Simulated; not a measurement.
# Isotope shifts of the P–H stretch at a hydrogenated gallium vacancy in GaP

A gallium vacancy in GaP can hold a hydrogen atom bonded to one of the four phosphorus atoms around it. An infrared line from such a centre is usually assigned by growing or treating the crystal with deuterium and looking for the shifted line, so I want to know where to look. The positive muon, which behaves chemically as a very light hydrogen isotope, gives the same rules a harder test. I take the neutral complex and estimate by hand what a full calculation should return when only the mass is changed.

## What I start from

| quantity | symbol | value | unit | origin |
| --- | --- | --- | --- | --- |
| local mode | ν~_1 | 2364 | cm⁻¹ | computed [1] |
| highest mode of the host | ν~_max | 379.1 | cm⁻¹ | computed [1] |
| share of the squared mass-weighted amplitude on the H atom (recorded to two figures) | p | 0.97 | – | computed [1] |
| its mass in the calculation | m_1 | 1.0080 | u | tabulated atomic mass |
| mass of the new isotope | m_2 | 2.0141 | u | tabulated isotope mass |
| mass of its nearest neighbour, P | M | 30.97 | u | tabulated atomic mass |
| distance to that neighbour | d | 1.417 | Å | computed [1] |
| a further mass (positive muon) | m_3 | 0.1134 | u | tabulated mass |

[1] Computed: unnamed code, plane-wave PAW DFT, PBE; finite-displacement force constants among the atoms nearest to a defect, the others at rest.

Constants: 0.12398 meV per cm⁻¹.

The mode lies at about six times the highest wavenumber of the host, and the H atom sits at bonding distance from P. I therefore treat it as a P–H stretch. At 2364 cm⁻¹ the infrared line would have the wavelength

λ = 10⁴/2364 = 4.23 µm

## Three rules from one matrix

In the Born–Oppenheimer approximation the force constants Φ don't depend on the isotope. The masses enter only through the dynamical matrix,

D_ij = Φ_ij / √(m_i m_j)

whose eigenvalues are the squared angular frequencies.

**Rigid cage.** If only H moves, ω² = k/m and ν ∝ m^(−1/2).

**Diatomic.** If P recoils freely, m is replaced by μ = mM/(m + M). With the centre of mass at rest, the P amplitude is m/M times that of H, so H carries the share M/(m + M) of the squared mass-weighted amplitude.

P is of course also bound to the crystal. Those springs add to ω² roughly the P share times the square of a host frequency. For H that is about 0.03 × 0.03 of ω², or a thousandth. For deuterium it is a few thousandths, so I neglect it.

**Share rule.** A small change of ln m scales each element of D by −1/2 for every index that belongs to H. First-order perturbation theory then gives dω² = −p ω² d ln m, or

d ln ν / d ln m = −p/2

Holding p fixed over a finite change of mass gives ν ∝ m^(−p/2). This last step is an extrapolation.

## Deuterium

Rigid cage:

ν̃₂⁽⁰⁾ = ν̃₁ √(m₁/m₂) = 2364 × √(1.0080/2.0141) = 1672 cm⁻¹

Diatomic, with the sums and products left unrounded until the end:

ν̃₂⁽¹⁾ = ν̃₁ √[m₁(m₂ + M) / (m₂(m₁ + M))]

= 2364 × √[1.0080 × (2.0141 + 30.97) / (2.0141 × (1.0080 + 30.97))] = 1698 cm⁻¹

Before using the share rule I check the computed share against the diatomic one:

p_d = M/(m₁ + M) = 30.97/(1.0080 + 30.97) = 0.968

This agrees with p = 0.97 to the figures recorded. The share rule gives

ν̃₂⁽ᵖ⁾ = ν̃₁ (m₁/m₂)^(p/2) = 2364 × (1.0080/2.0141)^(0.97/2) = 1690 cm⁻¹

and with it the change in the zero-point energy of this mode:

ΔE₀ = ½ hc (ν̃₂⁽ᵖ⁾ − ν̃₁) = 0.5 × 0.12398 × (1690 − 2364) = −41.8 meV

The diatomic wavenumber would make the drop about half a meV smaller. This is not yet an isotope effect on binding, which also needs the bending modes and the state the atom leaves to.

## The muon

Diatomic:

ν̃₃⁽¹⁾ = 2364 × √[1.0080 × (0.1134 + 30.97) / (0.1134 × (1.0080 + 30.97))] = 6949 cm⁻¹

Share rule:

ν̃₃⁽ᵖ⁾ = 2364 × (1.0080/0.1134)^(0.97/2) = 6821 cm⁻¹

## Against the full matrix

The reference diagonalises the dynamical matrix with the new mass and the same PBE force constants. It tests how I treat the motion, not the stiffness of the bond.

| quantity | model | reference value | unit | model less reference |
| --- | --- | --- | --- | --- |
| rigid cage against the dynamical matrix with the new mass | 1672 | 1698 (a) | cm⁻¹ | −26 (−1.5 %) |
| diatomic against the dynamical matrix with the new mass | 1698 | 1698 (a) | cm⁻¹ | 0 (+0.0 %) |
| share rule against the dynamical matrix with the new mass | 1690 | 1698 (a) | cm⁻¹ | −8.0 (−0.5 %) |
| diatomic, further mass | 6949 | 6953 (a) | cm⁻¹ | −4.0 (−0.1 %) |
| share rule, further mass | 6821 | 6953 (a) | cm⁻¹ | −130 (−1.9 %) |

(a) Full calculation, as in [1].

The diatomic rule agrees for deuterium. For the muon it is 4 cm⁻¹ low. Rounding of ν̃₁ allows only 1 or 2 cm⁻¹ of this; the rest is a slight departure of the motion in the full matrix from that of a free diatomic.

The rigid cage is 26 cm⁻¹ low for deuterium because it leaves out the recoil of P. The comparison shows this directly, since letting P move removes the whole miss.

The share rule is low for both isotopes, and the cause is the fixed p. The true share falls on the way to deuterium, so the rule lowers the mode too far; it rises on the way to the muon, so the rule raises the mode too little. The diatomic rule, which lets the share vary, lies higher by 8 cm⁻¹ for deuterium and 128 cm⁻¹ for the muon, practically the whole of each miss. Rounding in p could move the two estimates by only about 3 and 40 cm⁻¹.

For this centre I would therefore use the diatomic rule, which puts the deuterium mode at 1698 cm⁻¹ in the harmonic approximation. The share rule is the one to keep for a mode spread over several atoms, provided the mass change is small.

## What the harmonic answer leaves out

All these values, the reference included, are harmonic. A quartic term in the potential shifts the levels in first order by ⟨x⁴⟩ ∝ (ħ/μω)² ∝ 1/μ, and a cubic term in second order gives the same power. Since ω itself goes as μ^(−1/2), the relative shift also grows as μ^(−1/2).

Hydride stretches commonly lie a few per cent below their harmonic values. For the muon that becomes roughly a tenth, several hundred cm⁻¹, which dwarfs the difference between my two muon estimates. The 6949 cm⁻¹ is thus a good answer to the harmonic problem and a poor prediction of a muon line.

For deuterium the effect is milder. If I scale a measured H line by the diatomic ratio, I expect the real D line about 1 % higher, because H is lowered by the larger fraction.

## Next calculation

I would compute the energy along the P–H stretch well beyond the harmonic range and solve the one-dimensional Schrödinger equation with each reduced mass. I expect all three fundamentals to fall, the muon's most and deuterium's least. The D/H ratio would rise and the muon/H ratio would fall. For the muon I would then add the bending directions, since so light a particle spreads too widely for a single coordinate to be safe.

Wall times in the study that this comes from, which may hold more runs than are used here (cutoff 420 eV), on shared hosts:

| run | level | formula | atoms | charge | k-mesh | hardware | wall time |
| --- | --- | --- | --- | --- | --- | --- | --- |
| cell relaxation | PBE | GaP | 2 | 0 | 9×9×9 | 4 threads of Arm Neoverse V2 | 2.1 s |
| DFPT phonons | PBE | GaP | 2 | 0 | 8×8×8 | 4 threads of Arm Neoverse V2 | 13 s |
| SCF | PBE | GaP | 2 | 0 | 9×9×9 | 4 threads of Arm Neoverse V2 | 0.51 s |
| SCF | PBE | GaP | 64 | 0 | 1×1×1 | 4 threads of Arm Neoverse V2 | 8.6 s |
| relaxation of atoms | PBE | Ga31P32H | 64 | -2 | 1×1×1 | 4 threads of Arm Neoverse V1 | 65 s |
| relaxation of atoms | PBE | Ga31P32H | 64 | 0 | 1×1×1 | 4 threads of Arm Neoverse V1 | 2 min |
| relaxation of atoms | PBE, spin-polarised | Ga31P32H | 64 | 0 | 1×1×1 | 4 threads of Arm Neoverse V1 | 2.5 min |
| phonons of some atoms, from a saved state | PBE, spin-polarised | Ga31P32H | 64 | 0 | 1×1×1 | 4 threads of Arm Neoverse V1 | 12 min |

Each time is that of one step. Some steps read the files of earlier runs, which need not all be listed here.
